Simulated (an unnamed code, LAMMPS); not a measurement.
# Glassy 47SiO2-23SrO-30Li2O (mol %) (119 atoms) in motion, part 3 of 3

Wanted: a short trajectory of glassy 47SiO2-23SrO-30Li2O (mol %) (119 atoms) with its pair distributions.

unnamed code; Kohn-Sham DFT, r2SCAN, PAW (set soft_2), plane waves.

The cell: 20 Si, 10 Sr, 26 Li and 63 O. The quench rate of 25 K/ps is many orders above laboratory rates. The starting topology of bonds comes from the classical model. Sampling is at Γ alone, for a cell whose shortest periodic width is 11 Å.

So far, density (g/cm³): step 4 (distances and neighbours late in the run) 2.91.

## Step 5: Single point at the last frame (continued)

Electrostatic potential energy in the ac plane at fractional y = 0.381, with atoms of Si and Sr and Li and O within 0.2 Å of it. With pseudopotentials it is smooth inside the atoms' cores, unlike the true potential.

Ten even steps from '_' (-45 eV) to '@' (10 eV), each cell a mean:
```
##==--**%%%%==::++@@@@@@@@@@@@@@@@@@@@@@%%**%%@@@@@@@@@@@@@@@@@@
%%####%%@@@@**++##@@@@@@@@@@@@@@@@@@@@@@@@%%@@@@@@@@@@@@@@%%%%@@
@@@@@@@@@@@@@@@@@@@@@@@@##**##%%@@@@@@@@@@@@@@@@@@@@@@@@@@%%##@@
@@@@@@@@@@@@@@%%%%@@@@%%==..--%%@@@@@@@@@@@@@@@@@@@@@@@@@@@@@@@@
@@@@@@@@@@@@@@%%%%@@@@@@**==++%%@@%%%%%%%%@@@@@@@@@@@@@@@@@@@@@@
@@@@@@@@@@@@@@@@@@@@@@@@@@@@@@@@@@%%%%##%%%%@@@@@@@@@@@@@@@@@@@@
@@@@@@@@@@@@@@@@@@@@@@@@@@@@@@@@@@%%%%%%%%@@@@@@%%++**@@@@@@@@@@
@@@@@@@@@@%%++++%%@@@@@@@@@@@@@@@@@@@@@@@@@@@@@@%%++**@@@@@@@@@@
@@@@@@@@@@##----****++++##@@@@@@@@@@@@@@@@@@@@%%##**##%%@@@@@@@@
@@@@@@@@@@@@%%##**..____==%%@@@@@@@@@@@@@@@@%%**--....++%%@@@@@@
@@@@@@@@@@@@@@%%**..____--##@@@@@@@@@@@@@@@@%%++______--**====##
@@@@@@@@@@@@@@@@##++--==**%%@@@@%%%%%%@@@@@@@@##--....++++::..++
@@@@@@@@@@@@@@##--::++%%%%@@%%##++==++##%%@@@@@@%%####%%%%****%%
@@@@@@@@@@@@@@++..__--@@@@%%##--______==%%@@@@@@@@@@@@@@@@@@@@@@
@@@@@@@@@@@@%%**====##@@@@%%##..______--##%%@@@@@@@@@@@@@@@@@@@@
%%@@@@@@%%##--..::**%%@@@@@@%%++....::**%%@@@@@@@@@@@@@@@@@@@@%%
%%@@@@@@%%++______--##@@@@@@@@%%######%%@@@@@@@@@@@@@@@@@@@@@@%%
@@@@@@@@%%**::__..++##%%@@@@@@@@@@@@@@@@@@@@@@@@@@@@%%##@@@@@@@@
@@@@@@@@@@%%##****%%**++%%@@@@@@@@@@@@@@@@@@@@@@@@@@@@@@@@@@@@@@
@@@@@@@@@@@@@@@@@@@@%%%%@@@@@@@@@@@@@@@@@@@@@@@@@@@@@@@@@@@@@@@@
@@@@@@@@@@@@@@@@@@%%%%@@@@@@@@@@%%##**##%%@@@@@@@@%%%%%%%%@@@@@@
@@@@@@@@@@@@@@@@%%****%%@@@@@@@@%%++--==##@@@@@@%%%%######%%@@@@
%%%%##%%@@@@@@@@%%####%%@@@@@@@@%%**==++%%@@@@@@@@%%####%%%%@@@@
##====**%%@@%%##%%@@@@@@@@@@@@@@@@%%%%@@@@@@@@@@@@@@%%%%%%@@@@%%
```
Columns run along a (11.4 Å; values clipped at the 3rd and 97th percentile), rows up along c (11.4 Å). Atoms in or near the plane, at fractional coordinates: Si at (0.80, 0.55), Si at (0.23, 0.30), Si at (0.33, 0.57), Sr at (0.53, 0.40), Li at (0.57, 0.09), Li at (0.06, 0.99), O at (0.28, 0.43).

Valence density in the ac plane at fractional y = 0.381, with atoms of Si and Sr and Li and O within 0.2 Å of it. It is the smooth field of the valence electrons, not physical close to the nuclei.

Values in e/Å³, 13 rows by 16 columns, each cell a mean:
```
1.2 1.5 0.5 2.7 1.3 0.2 0.2 0.1 0.1 0.2 1.1 0.7 0.1 0.1 0.4 0.4
0.1 0.0 0.1 0.4 0.2 0.4 2.0 1.2 0.2 0.1 0.2 0.1 0.0 0.1 0.6 0.7
0.0 0.0 0.0 0.1 0.1 0.3 2.0 1.1 0.2 0.3 0.2 0.1 0.2 0.2 0.1 0.1
0.0 0.0 0.2 0.5 0.2 0.1 0.1 0.1 0.1 0.2 0.1 0.2 1.3 1.0 0.1 0.0
0.0 0.1 0.7 2.7 1.0 0.2 0.2 0.1 0.0 0.0 0.0 0.2 0.7 0.6 0.1 0.1
0.2 0.0 0.2 0.5 0.4 0.1 0.4 0.3 0.1 0.0 0.1 0.2 0.2 0.4 1.5 1.5
0.2 0.0 0.0 0.5 2.2 0.9 0.2 0.2 0.6 0.3 0.1 0.2 0.3 0.4 2.3 2.5
0.1 0.1 0.1 1.1 4.8 1.4 0.1 1.0 2.3 1.8 0.2 0.1 0.1 0.1 0.2 0.2
0.1 0.4 0.5 0.3 0.6 0.3 0.1 0.5 1.6 1.0 0.1 0.0 0.1 0.3 0.2 0.1
0.1 0.2 0.3 0.2 0.5 1.1 0.4 0.1 0.1 0.1 0.1 0.1 0.3 1.0 0.5 0.1
0.0 0.0 0.1 0.1 0.4 1.0 0.4 0.0 0.0 0.1 0.1 0.1 0.1 0.3 0.1 0.0
0.0 0.0 0.0 0.0 0.2 0.3 0.1 0.0 0.7 3.3 0.1 0.1 0.1 0.3 0.1 0.0
0.8 1.2 0.2 0.8 0.5 0.1 0.0 0.1 0.2 1.0 0.4 0.3 0.1 0.2 0.1 0.0
```
Columns run along a (11.4 Å), rows up along c (11.4 Å). Atoms in or near the plane, at fractional coordinates: Si at (0.80, 0.55), Si at (0.23, 0.30), Si at (0.33, 0.57), Sr at (0.53, 0.40), Li at (0.57, 0.09), Li at (0.06, 0.99), O at (0.28, 0.43).

Mean Löwdin charges: Li +0.77, O -0.99, Si +1.64, Sr +1.81 e (they miss 1.3 % of the electrons, so they add up to more than the cell's charge).

Local excerpt of 11 atoms (numbers count through the whole input) about O118, which has 5 bonded neighbours where the commonest count for O is 4; x, y, z are measured from there.

| atom | x | y | z | distance (Å) | bonds | Löwdin charge (e) | Fx | Fy | Fz (eV/Å) |
| --- | --- | --- | --- | --- | --- | --- | --- | --- | --- |
| O118 | 0.00 | 0.00 | 0.00 | 0.00 | 5 | -1.04 | 1.48 | -0.25 | 0.23 |
| Si7 | 1.20 | 0.55 | 1.02 | 1.66 | 4 | 1.59 | -1.37 | 1.14 | -0.22 |
| Li50 | -1.21 | -1.38 | -0.39 | 1.88 | 3 | 0.77 | -0.57 | -0.25 | 0.60 |
| Li44 | -0.21 | -0.25 | -1.99 | 2.02 | 4 | 0.73 | 0.07 | 0.98 | -0.41 |
| Li47 | -0.98 | 1.77 | -0.63 | 2.12 | 3 | 0.79 | 0.19 | -1.49 | -0.01 |
| O88 | 0.29 | 1.37 | 2.24 | 2.64 | 3 | -0.86 | -0.27 | -1.15 | 0.81 |
| O72 | 2.16 | 1.66 | 0.30 | 2.74 | 5 | -1.03 | -0.16 | -0.01 | -0.40 |
| O70 | 2.24 | -0.51 | 1.69 | 2.85 | 6 | -1.06 | -0.30 | -0.38 | -0.01 |
| Sr26 | 1.76 | -2.44 | -0.52 | 3.05 | 6 | 1.80 | 0.15 | -0.62 | -0.04 |
| O82 | -1.77 | -1.27 | -2.18 | 3.08 | 6 | -1.35 | -0.11 | -0.24 | -0.53 |
| O59 | -0.84 | 1.79 | -2.41 | 3.12 | 4 | -1.03 | -0.29 | 0.42 | -1.61 |

The column of bonds counts only the pairs O-Li within 2.48 Å, O-Si within 2.12 Å, O-Sr within 3.27 Å; other neighbours, such as metal atoms beside each other in a compound, aren't counted, and periodic images can show an atom twice.

## Step 6: Summary of results

```
mean temperature, second half                                : 524.2 K
temperature swing, second half                               : 39.6 K
mean pressure, second half                                   : -1.241 GPa
slope of the conserved energy against time, by least squares : -0.0541 meV/atom/ps
free energy per atom                                         : -753.3240 eV/atom
pressure                                                     : -3.824 GPa
r.m.s. force component                                       : 0.9073 eV/Å
gap (highest filled to lowest empty level)             : 3.765 eV
wall time of the 2 DFT runs                                  : 52 min
```

**Reading.** Over the second half of 85 fs the temperature averages 524 K with swings of 40 K r.m.s. The conserved energy stays within 0.18 meV/atom, peak to peak. The mean temperature of 524 K lies well off the 300 K of the input: without a thermostat, the energy that the start releases heats the cell. The count of bonds goes from 240 in the first frame to 239 in the last, by one set of cutoffs: 12 pairs passed out of them and 11 came within. The run spans 0.09 ps, too short for its means to be equilibrium values. Counting bonds as in the table, 58 % of Li atoms have 3, 51 % of O atoms have 4, all Si atoms have 4 and 50 % of Sr atoms have 6 bonded neighbours. 30 % of the oxygens bridge two formers (Si) and 67 % are non-bridging; 3 % join none.

Between filled and empty levels lie 3.76 eV (at Γ alone); a semilocal functional tends to put such gaps too low. In a disordered cell it changes from sample to sample, and tail or defect levels can set it.

What to keep in mind: The network of bonds at the start is that of the classical potential that made the cell; in DFT 12 of its 240 bonded pairs passed out of the cutoffs and 11 came within them. The stress is far from hydrostatic: its diagonal is -5.6, -2.2, -3.7 GPa, compression counted positive. The pressure of -3.8 GPa is that of one thermal frame at a volume set beforehand, without the kinetic term.

Wall times in the study that this comes from, which may hold more runs than are used here (Sr10Li26Si20O63, 119 atoms), on shared hosts:

| program | run | level | k-mesh | cutoff | hardware | wall time |
| --- | --- | --- | --- | --- | --- | --- |
| unnamed code | dynamics of 85 steps | r2SCAN | 1×1×1 | 500 eV | 4 threads of Arm Neoverse V1 | 51 min |
| unnamed code | SCF and DOS | r2SCAN | 1×1×1 | 500 eV | 4 threads of Arm Neoverse V1 | 81 s |

[Logs are printed without paths, hosts, clocks, repeated set-up lines and the standing remarks that a program may print on its own settings, such as how far it seeks lower states.]

[Hosts, paths, dates, database ids (printed as entryN), source tags and the programs' standing remarks are cut or masked in the printed files.]
